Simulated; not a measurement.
# h-BN/fluorographene heterobilayer: how far the k-mesh must go

Aim: find how far the k-mesh can be loosened while the forces stay near those of the strictest setting.

Method: Kohn-Sham DFT, revPBE+D4, PAW, plane waves.

## Step 1: Starting point

The cell holds 74 atoms: 13 B, 13 N, 24 C and 24 F. Its edges and angles: a = 9.018 Å, b = 9.017 Å, c = 22.340 Å, α = 90.0°, β = 90.0°, γ = 120.0°. 13 cells of h-BN (a = 2.504 A, strained -0.12 %) and 12 cells of fluorographene (a = 2.6 A, +0.12 %) on one hexagonal cell, twist 16.10 deg; facing planes 3.1 A apart; 16 A of vacuum; displaced by a Gaussian of 0.01 A. Regions: layer 1, 26 atoms (13 B and 13 N); layer 2, 48 atoms (24 C and 24 F). Vacuum lies along c.

## Step 2: Running it

The script builds the cell with ASE, from fixed seeds where it draws at random, so the run can be repeated from this text alone. A smearing of 0.05 eV is typed, for levels that come near the Fermi level; it changes nothing where a wide gap is open. A dispersion term (D4) is added because semilocal functionals miss the attraction between layers or molecules. No cutoff is typed, so the potentials' recommended one is used (420 eV). The densest mesh is the reference.

The input, converge.py:

```python
import time
import warnings
import numpy as np
from ase import Atoms
from ase.build import make_supercell
import dft as az

warnings.simplefilter("ignore", az.DeckWarning)
u1 = Atoms(['B', 'N'], cell=[2.504, 2.504, 1, 90, 90, 120], pbc=True,
          scaled_positions=[[1/3, 2/3, 0], [2/3, 1/3, 0]])  # z in A
u2 = Atoms(['C', 'C', 'F', 'F'], cell=[2.6, 2.6, 1, 90, 90, 120], pbc=True,
          scaled_positions=[[1/3, 2/3, 0.245], [2/3, 1/3, -0.245], [1/3, 2/3, 1.62], [2/3, 1/3, -1.62]])  # z in A
cell = [9.0175, 9.0175, 120]  # common in-plane cell: a, b, gamma
layers = [(u1, [[4, 3], [-3, 1]], [0, 0], 1),
          (u2, [[4, 2], [-2, 2]], [0.608, 0.054], 1)]
gaps = [3.1, 16]
atoms, top = Atoms(), 0.0
for k, (u, M, shift, flip) in enumerate(layers):
    s = make_supercell(u, [M[0] + [0], M[1] + [0], [0, 0, 1]], wrap=False)
    z = flip * s.positions[:, 2]; f = s.get_scaled_positions(wrap=False)
    s.set_cell([cell[0], cell[1], 1, 90, 90, cell[2]]); s.set_scaled_positions(np.c_[f[:, :2] + shift, z - z.min() + top]); s.set_tags(k)
    top = s.positions[:, 2].max() + gaps[k]; atoms += s
atoms.set_cell([cell[0], cell[1], top, 90, 90, cell[2]]); atoms.pbc = True
atoms.center(axis=2)
atoms.rattle(0.01, seed=40368)
atoms.wrap()
print(f"{len(atoms)} atoms ({atoms.get_chemical_formula()}), volume {atoms.get_volume():.1f} A^3")

base = (
    az.Crystal.from_ase(atoms)
    .calculation()
    .functional("revpbe", dispersion="d4")
    .occupations("fermi_dirac", width=0.05)
    .forces()
    .band_table()
)

def gap_of(report):
    e = np.concatenate(report["eigenvalues_ev"]); f = np.concatenate(report["occupations"])
    f = f / f.max()  # a half-filled level counts on both sides, so the gap is then zero
    return e[f > 0.3].max(), e[f < 0.7].min()

rows = []
for mesh in [[1, 1, 1], [2, 2, 1], [3, 3, 1], [4, 4, 1]]:
    start = time.time()
    try:
        r = base.kpoints(*mesh).run(threads=4).report
    except az.DftError as error:
        print(mesh, 'failed:', str(error)[:110])
        continue
    homo, lumo = gap_of(r)
    rows.append((mesh, r['free_energy_ev'] / len(atoms), np.array(r['forces_ev_ang']), max(lumo - homo, 0), np.nan, r['n_iterations'], time.time() - start))
    print(mesh, f"F = {r['free_energy_ev']:.4f} eV, {r['n_iterations']} iterations, {time.time() - start:.0f} s", flush=True)

ref = rows[-1]
scale = np.sqrt(np.mean(ref[2] ** 2))
print(f"r.m.s. force of the reference: {scale:.3f} eV/A")
print("      k-mesh  dE (meV/atom)  dF rms (meV/A)  dF (%)  gap (eV)  iter  time (s)")
for name, e, f, gap, p, n, t in rows:
    df = np.sqrt(np.mean((f - ref[2]) ** 2))
    print(f"{str(name):>12s} {1000 * (e - ref[1]):14.2f} {1000 * df:15.2f} {100 * df / scale:7.2f} {gap:9.3f} {n:5d} {t:9.1f}")
```

The run is started by

```sh
$ python converge.py
```

What it wrote:

```text
74 atoms (C24B13F24N13), volume 1573.2 A^3
[1, 1, 1] F = -32547.6401 eV, 9 iterations, 13 s
RunWarning: concurrent solve slots capped 4 → 3: at 4 slots the entry's largest phase would hold 7.56 GiB against the 7.20 GiB of host memory that it is priced against; at 3 slots it would hold 6.14 GiB (results are unchanged, but for whatever memory decides [...]
[2, 2, 1] F = -32548.2630 eV, 9 iterations, 50 s
RunWarning: concurrent solve slots capped 4 → 3: at 4 slots the entry's largest phase would hold 7.79 GiB against the 7.20 GiB of host memory that it is priced against; at 3 slots it would hold 6.39 GiB (results are unchanged, but for whatever memory decides [...]
[3, 3, 1] F = -32548.2711 eV, 9 iterations, 90 s
RunWarning: concurrent solve slots capped 4 → 2: at 4 slots the entry's largest phase would hold 8.37 GiB against the 7.20 GiB of host memory that it is priced against; at 2 slots it would hold 6.06 GiB (results are unchanged, but for whatever memory decides [...]
[4, 4, 1] F = -32548.2699 eV, 9 iterations, 165 s
r.m.s. force of the reference: 0.393 eV/A
      k-mesh  dE (meV/atom)  dF rms (meV/A)  dF (%)  gap (eV)  iter  time (s)
   [1, 1, 1]           8.51            4.75    1.21     1.914     9      12.7
   [2, 2, 1]           0.09            0.25    0.06     1.656     9      50.0
   [3, 3, 1]          -0.02            0.02    0.00     1.334     9      90.0
   [4, 4, 1]           0.00            0.00    0.00     1.403     9     165.5
```

Run time: 5.3 min. Hardware: 4 threads of Arm Neoverse V1, shared host; peak memory 5.7 GiB; 21 min of CPU time.

## Step 3: What came out

| Property | Result |
| --- | --- |
| reference run | 4×4×1, 2.8 min |
| r.m.s. force component of the reference | 0.393 eV/Å |
| largest r.m.s. force difference | 4.75 meV/Å (1×1×1) |
| smallest r.m.s. force difference | 0.0169 meV/Å (3×3×1) |
| energy differences | -0.0160 to 8.51 meV/atom |
| gap on the mesh | 1.33 eV (3×3×1) to 1.91 eV (1×1×1) |

What this shows: The cheapest setting whose forces lie within 1 % of the reference is 2×2×1, at 0.30 times the reference's time. The gap doesn't settle with the forces: it moves by 0.069 eV in the last step, as each mesh meets other points of the bands. Local and semilocal functionals put gaps too low. No dipole correction is set, which matters where the two faces of the slab differ. The library's default PAW files were made with PBE.

[Logs are printed without paths, hosts, clocks, repeated set-up lines and the standing remarks that a program may print on its own settings, such as how far it seeks lower states.]

[Hosts, paths, dates, database ids (printed as entryN), source tags and the programs' standing remarks are cut or masked in the printed files.]

[Scripts of this kind were picked in part by their result: those with far moves, changed bonds, near-zero gaps or large misses at database cells are mostly left out.]
